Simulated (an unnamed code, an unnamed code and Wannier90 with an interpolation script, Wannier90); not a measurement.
# Settings in Wannier-interpolated G0W0: BaSrMgWO6 (F-43m), part 2 of 3

Wanted: errors and cost of interpolated bands of BaSrMgWO6 (F-43m) under coarser or faulty settings.

Wannier90 4.0.3; maximally localised Wannier functions from the overlaps of LDA states (plane waves, PAW). Known limits of the many-body steps: not at the basis limit; no spin-orbit coupling; coarse k mesh.

So far. Step 2 (Wannier model on 8×8×8, by Wannier90): Near the gap the model misses directly solved bands by 0.1 meV r.m.s. and by 1 meV at most in the window tested. This tests the starting bands, not the corrections carried with them. Step 3 (Wannier model on 8×8×8, by the program's own minimiser): Near the gap the model misses directly solved bands by 0.1 meV r.m.s. and by 1 meV at most in the window tested. This tests the starting bands, not the corrections carried with them.

### 4. Wannier model on 4×4×4, by Wannier90

This step: maximally localised Wannier functions from the overlaps of LDA states (plane waves, PAW).

w.win reads:

```
num_iter = 1200
conv_tol = 1.0e-8
conv_window = 5
dis_num_iter = 4000
dis_conv_tol = 1.0e-8
dis_mix_ratio = 0.7
write_hr = true
use_ws_distance = false
num_print_cycles = 50
! dft wannier90 interface
! projections by site (counted from 0) and shell: 4 2P, 5 2P, 6 2P, 7 2P, 8 2P, 9 2P, 3 5D
! states of the run's bands (counted from 1): 1-56
num_bands = 56
num_wann  = 23
dis_win_min = 3.24
dis_win_max = 17.86
dis_froz_min = 3.24
dis_froz_max = 13.65
guiding_centres = true

begin unit_cell_cart
Ang
                      0.0                 4.068012                 4.068012
                 4.068012                      0.0                 4.068012
                 4.068012                 4.068012                      0.0
end unit_cell_cart

begin atoms_frac
Ba                      0.25                     0.25                     0.25
Sr                      0.75                     0.75                     0.75
Mg                       0.5                      0.5                      0.5
W                        0.0                      0.0                      0.0
O                   0.240848                 0.759152                 0.240848
O                   0.240848                 0.240848                 0.759152
O                   0.759152                 0.240848                 0.240848
O                   0.759152                 0.240848                 0.759152
O                   0.759152                 0.759152                 0.240848
O                   0.240848                 0.759152                 0.759152
end atoms_frac

mp_grid = 4 4 4

[... the mesh's points ...]
```

Command:

```
$ OMP_NUM_THREADS=1 mpirun -n 4 wannier90.x w > wannier90.x.log
```

Numbers of over 12 decimals in the logs are rounded to 6 here.

The program printed:

```text
[banner, memory and clock lines left out]
TEM
                                    ------

                              Lattice Vectors (Ang)
                    a_1     0.000000   4.068012   4.068012
                    a_2     4.068012   0.000000   4.068012
                    a_3     4.068012   4.068012   0.000000

                   Unit Cell Volume:     134.64080  (Ang^3)

                        Reciprocal-Space Vectors (Ang^-1)
                    b_1    -0.772267   0.772267   0.772267
                    b_2     0.772267  -0.772267   0.772267
                    b_3     0.772267   0.772267  -0.772267

 *----------------------------------------------------------------------------*
 |   Site       Fractional Coordinate          Cartesian Coordinate (Ang)     |
 +----------------------------------------------------------------------------+
 | ba   1   0.25000   0.25000   0.25000   |    2.03401   2.03401   2.03401    |
 | sr   1   0.75000   0.75000   0.75000   |    6.10202   6.10202   6.10202    |
 | mg   1   0.50000   0.50000   0.50000   |    4.06801   4.06801   4.06801    |
 | w    1   0.00000   0.00000   0.00000   |    0.00000   0.00000   0.00000    |
 | o    1   0.24085   0.75915   0.24085   |    4.06801   1.95955   4.06801    |
 | o    2   0.24085   0.24085   0.75915   |    4.06801   4.06801   1.95955    |
 | o    3   0.75915   0.24085   0.24085   |    1.95955   4.06801   4.06801    |
 | o    4   0.75915   0.24085   0.75915   |    4.06801   6.17648   4.06801    |
 | o    5   0.75915   0.75915   0.24085   |    4.06801   4.06801   6.17648    |
 | o    6   0.24085   0.75915   0.75915   |    6.17648   4.06801   4.06801    |
 *----------------------------------------------------------------------------*
                                ------------
[...]
Sum of centres and spreads ( 73.224216, 73.224216, 73.224216 )    28.35090376

      1    -0.135E+00     0.3855825104       28.3509037552       0.49  <-- CONV
        O_D=      0.0021497 O_OD=      0.9109445 O_TOT=     28.3509038 <-- SPRD
 Delta: O_D= -0.4102101E-03 O_OD= -0.1342083E+00 O_TOT= -0.1346185E+00 <-- DLTA

             <<<     Delta < 1.000E-08  over  5 iterations     >>>
             <<< Wannierisation convergence criteria satisfied >>>

 Final State
[...]
WF centre and spread   22  ( -0.000000,  0.000000,  0.000000 )     1.96696425
  WF centre and spread   23  (  0.000000,  0.000000,  0.000000 )     1.47707837
  Sum of centres and spreads ( 73.224216, 73.224216, 73.224216 )    28.19577385

         Spreads (Ang^2)       Omega I      =    27.437809552
        ================       Omega D      =     0.001410939
                               Omega OD     =     0.756553360
    Final Spread (Ang^2)       Omega Total  =    28.195773851

 Writing checkpoint file w.chk... done

 *---------------------------------------------------------------------------*
 |                               PLOTTING                                    |
 *---------------------------------------------------------------------------*

 All done: wannier90 exiting
```

Hardware: 4 MPI ranks of Arm Neoverse V2, shared host.

Numbers from this step:

| Item | Value |
| --- | --- |
| gauge-invariant spread | 27.44 Å² |
| diagonal spread | 0.001411 Å² |
| off-diagonal spread | 0.7566 Å² |
| total spread | 28.20 Å² |
| disentanglement steps | 63 |
| r.m.s. interpolation error | 9.49e-4 eV |
| r.m.s. error near the gap | 8.98e-4 eV |

Near the gap the model misses directly solved bands by 0.9 meV r.m.s. and by 6 meV at most in the window tested. This tests the starting bands, not the corrections carried with them.

Frozen up to 4.94 eV; above it the model need not follow the bands. The electronic bands at the labelled points (eV, zero at the valence-band top; v1 is the highest filled band, c1 the lowest empty one):

```
    point     v4     v3     v2     v1    c1    c2    c3    c4
        Γ  -0.40   0.00   0.00   0.00  2.84  2.84  2.84  8.62
  halfway  -0.73  -0.41  -0.41  -0.03  2.73  3.35  3.35  7.65
        X  -1.07  -0.79  -0.79  -0.06  2.64  3.76  3.76  6.48
  halfway  -1.03  -0.95  -0.79  -0.11  2.73  3.71  3.72  6.60
        U  -0.90  -0.89  -0.77  -0.24  2.91  3.57  3.63  6.95
jump to K  -0.90  -0.89  -0.77  -0.24  2.91  3.57  3.63  6.95
  halfway  -0.58  -0.43  -0.34  -0.22  3.05  3.17  3.18  8.19
        Γ  -0.40   0.00   0.00   0.00  2.84  2.84  2.84  8.62
  halfway  -0.53  -0.29  -0.29  -0.16  2.99  3.08  3.08  8.37
        L  -0.70  -0.56  -0.56  -0.40  3.11  3.23  3.23  8.14
  halfway  -0.81  -0.75  -0.53  -0.43  3.17  3.21  3.51  7.55
        W  -1.21  -1.03  -0.49  -0.41  3.19  3.21  3.76  7.05
  halfway  -0.97  -0.91  -0.87  -0.16  2.81  3.59  3.76  6.72
        X  -1.07  -0.79  -0.79  -0.06  2.64  3.76  3.76  6.48
```

The same for Kohn-Sham, solved directly:

| point | v4 | v3 | v2 | v1 | c1 | c2 | c3 | c4 |
| --- | --- | --- | --- | --- | --- | --- | --- | --- |
| Γ | -0.40 | 0.00 | 0.00 | 0.00 | 2.84 | 2.84 | 2.84 | 5.00 |
| X | -1.07 | -0.79 | -0.79 | -0.06 | 2.64 | 3.76 | 3.76 | 6.20 |
| U | -0.89 | -0.89 | -0.77 | -0.24 | 2.91 | 3.57 | 3.63 | 6.57 |
| K | -0.89 | -0.89 | -0.77 | -0.24 | 2.91 | 3.57 | 3.63 | 6.57 |
| Γ | -0.40 | 0.00 | 0.00 | 0.00 | 2.84 | 2.84 | 2.84 | 5.00 |
| L | -0.70 | -0.56 | -0.56 | -0.40 | 3.11 | 3.23 | 3.23 | 6.87 |
| W | -1.21 | -1.03 | -0.49 | -0.41 | 3.19 | 3.21 | 3.76 | 6.66 |
| X | -1.07 | -0.79 | -0.79 | -0.06 | 2.64 | 3.76 | 3.76 | 6.20 |

### 5. A faulty Wannier input

Edit w.win of step 4 so:

```diff
@@ -16,4 +16,2 @@
 dis_win_max = 17.86
-dis_froz_min = 3.24
-dis_froz_max = 13.65
 guiding_centres = true
```

The program printed:

```text
[banner, memory and clock lines left out]
TEM
                                    ------

                              Lattice Vectors (Ang)
                    a_1     0.000000   4.068012   4.068012
                    a_2     4.068012   0.000000   4.068012
                    a_3     4.068012   4.068012   0.000000

                   Unit Cell Volume:     134.64080  (Ang^3)

                        Reciprocal-Space Vectors (Ang^-1)
                    b_1    -0.772267   0.772267   0.772267
                    b_2     0.772267  -0.772267   0.772267
                    b_3     0.772267   0.772267  -0.772267

 *----------------------------------------------------------------------------*
 |   Site       Fractional Coordinate          Cartesian Coordinate (Ang)     |
 +----------------------------------------------------------------------------+
 | ba   1   0.25000   0.25000   0.25000   |    2.03401   2.03401   2.03401    |
 | sr   1   0.75000   0.75000   0.75000   |    6.10202   6.10202   6.10202    |
 | mg   1   0.50000   0.50000   0.50000   |    4.06801   4.06801   4.06801    |
 | w    1   0.00000   0.00000   0.00000   |    0.00000   0.00000   0.00000    |
 | o    1   0.24085   0.75915   0.24085   |    4.06801   1.95955   4.06801    |
 | o    2   0.24085   0.24085   0.75915   |    4.06801   4.06801   1.95955    |
 | o    3   0.75915   0.24085   0.24085   |    1.95955   4.06801   4.06801    |
 | o    4   0.75915   0.24085   0.75915   |    4.06801   6.17648   4.06801    |
 | o    5   0.75915   0.75915   0.24085   |    4.06801   4.06801   6.17648    |
 | o    6   0.24085   0.75915   0.75915   |    6.17648   4.06801   4.06801    |
 *----------------------------------------------------------------------------*
                                ------------
[...]
Sum of centres and spreads ( 73.224216, 73.224216, 73.224216 )    24.60158312

      1    -0.992E-01     0.3209273067       24.6015831157       0.50  <-- CONV
        O_D=      0.0008506 O_OD=      0.6750968 O_TOT=     24.6015831 <-- SPRD
 Delta: O_D= -0.1473854E-03 O_OD= -0.9905826E-01 O_TOT= -0.9920564E-01 <-- DLTA

             <<<     Delta < 1.000E-08  over  5 iterations     >>>
             <<< Wannierisation convergence criteria satisfied >>>

 Final State
[...]
WF centre and spread   22  ( -0.000000,  0.000000,  0.000000 )     1.96973028
  WF centre and spread   23  (  0.000000,  0.000000,  0.000000 )     1.21671576
  Sum of centres and spreads ( 73.224216, 73.224216, 73.224216 )    24.45345653

         Spreads (Ang^2)       Omega I      =    23.925635706
        ================       Omega D      =     0.000433668
                               Omega OD     =     0.527387159
    Final Spread (Ang^2)       Omega Total  =    24.453456532

 Writing checkpoint file w.chk... done

 *---------------------------------------------------------------------------*
 |                               PLOTTING                                    |
 *---------------------------------------------------------------------------*

 All done: wannier90 exiting
```

Numbers from this step:

| Property | Result |
| --- | --- |
| gauge-invariant spread | 23.93 Å² |
| diagonal spread | 4.34e-4 Å² |
| off-diagonal spread | 0.5274 Å² |
| total spread | 24.45 Å² |
| disentanglement steps | 50 |
| r.m.s. interpolation error | 0.1464 eV |
| r.m.s. error near the gap | 0.1605 eV |

No frozen window. Electronic bands along the path, in eV, zero at the valence-band top; v1 is the highest filled band, c1 the lowest empty one:

```
    point     v4     v3     v2     v1    c1    c2    c3    c4
        Γ  -0.37   0.00   0.00   0.00  3.07  3.07  3.07  8.63
  halfway  -0.65  -0.33  -0.33  -0.03  3.01  3.42  3.42  7.68
        X  -0.92  -0.76  -0.76  -0.06  2.96  3.76  3.76  6.48
  halfway  -0.90  -0.84  -0.74  -0.10  3.03  3.72  3.75  6.61
        U  -0.81  -0.72  -0.65  -0.20  3.19  3.61  3.71  6.95
jump to K  -0.81  -0.72  -0.65  -0.20  3.19  3.61  3.71  6.95
  halfway  -0.48  -0.37  -0.22  -0.19  3.20  3.35  3.36  8.20
        Γ  -0.37   0.00   0.00   0.00  3.07  3.07  3.07  8.63
  halfway  -0.47  -0.19  -0.19  -0.16  3.13  3.29  3.29  8.38
        L  -0.59  -0.45  -0.45  -0.40  3.13  3.50  3.50  8.14
  halfway  -0.70  -0.64  -0.43  -0.38  3.29  3.45  3.62  7.56
        W  -1.02  -1.01  -0.40  -0.35  3.39  3.42  3.76  7.05
  halfway  -0.90  -0.87  -0.72  -0.13  3.10  3.66  3.76  6.72
        X  -0.92  -0.76  -0.76  -0.06  2.96  3.76  3.76  6.48
```

The same for Kohn-Sham, solved directly:

```
point     v4     v3     v2     v1    c1    c2    c3    c4
    Γ  -0.40   0.00   0.00   0.00  2.84  2.84  2.84  5.00
    X  -1.07  -0.79  -0.79  -0.06  2.64  3.76  3.76  6.20
    U  -0.89  -0.89  -0.77  -0.24  2.91  3.57  3.63  6.57
    K  -0.89  -0.89  -0.77  -0.24  2.91  3.57  3.63  6.57
    Γ  -0.40   0.00   0.00   0.00  2.84  2.84  2.84  5.00
    L  -0.70  -0.56  -0.56  -0.40  3.11  3.23  3.23  6.87
    W  -1.21  -1.03  -0.49  -0.41  3.19  3.21  3.76  6.66
    X  -1.07  -0.79  -0.79  -0.06  2.64  3.76  3.76  6.20
```

The fault put into this input: nothing frozen.

### 6. G0W0: 4×4×4 mesh, 506 empty bands, screening to 140 eV

Now the one-shot GW correction: screening in the RPA, then the self-energy of the levels asked for.

This step: G0W0 on LDA, plane waves, PAW.

input.yaml reads:

```yaml
crystal:
  lattice:
    - [0.0, 4.068012, 4.068012]
    - [4.068012, 0.0, 4.068012]
    - [4.068012, 4.068012, 0.0]
  atoms:
    - { symbol: Ba, position: [0.25, 0.25, 0.25] }
    - { symbol: Sr, position: [0.75, 0.75, 0.75] }
    - { symbol: Mg, position: [0.5, 0.5, 0.5] }
    - { symbol: W, position: [0.0, 0.0, 0.0] }
    - { symbol: O, position: [0.240848, 0.759152, 0.240848] }
    - { symbol: O, position: [0.240848, 0.240848, 0.759152] }
    - { symbol: O, position: [0.759152, 0.240848, 0.240848] }
    - { symbol: O, position: [0.759152, 0.240848, 0.759152] }
    - { symbol: O, position: [0.759152, 0.759152, 0.240848] }
    - { symbol: O, position: [0.240848, 0.759152, 0.759152] }
kpoints:
  mp_grid: { grid: [4, 4, 4] }
hamiltonian:
  xc: lda
scf:
  occupations: { method: fixed }
gw:
  n_empty_bands: 506
  ecut_chi: 140.0
  qp_bands: [v18, c3]
  screening: { model: contour_deformation }
```

Command:

```
$ dft run input.yaml --threads 4 --pin off --max-ram 18432MiB --backend cpu --events-out ev --progress --plain --runs-dir out
```

The program printed:

```text
[...]
Crystal: 10 atoms, lattice volume = 134.641 Å³
Basis set: ecut = 420 eV, 2685 PW (Γ)
Bands: 50, of which v1, the nominal top of the filled ones, is band 40 counted from 1 (39 counted from 0)
Symmetry: 24 space group operations
[...]
k-points: 8 of 64 (time reversal used)
[...]
6    27      5.1240   -23.0726     4.4988   -18.2535  0.5994     4.7980     4.8037  root ?
[...]
7    40      8.3030   -25.1699     4.4157   -20.2558  0.7285     7.7998     7.8046  root
     7    41     11.8970   -15.6667    -4.3629   -21.2091  0.7710    13.0974    13.0765  root
     7    42     11.9217   -15.7287    -4.3406   -21.2611  0.7702    13.1349    13.1135  root
     7    43     12.4688   -16.9515    -4.4582   -22.6528  0.7543    13.7409    13.7118  root
[key lines of the parts left out:]
SCF converged after 8 iterations
Free energy (F): -24600.131575 eV
Fermi energy:    8.710506 eV
```

It took 11 min on 4 threads; peak memory 3.6 GiB.

The G0W0 gap on the mesh is 4.255 eV.

(Part 2 of 3 ends here.)

[Paths, hosts, dates, memory and timing lines, banners, echoed tables and standing remarks are left out of the program output.]

[Logs are printed without paths, hosts, clocks, repeated set-up lines and the standing remarks that a program may print on its own settings, such as how far it seeks lower states.]

[Runs of the session that timed out or met a known fault of the program may be left out.]

[Hosts, paths, dates, database ids (printed as entryN), source tags and the programs' standing remarks are cut or masked in the printed files.]
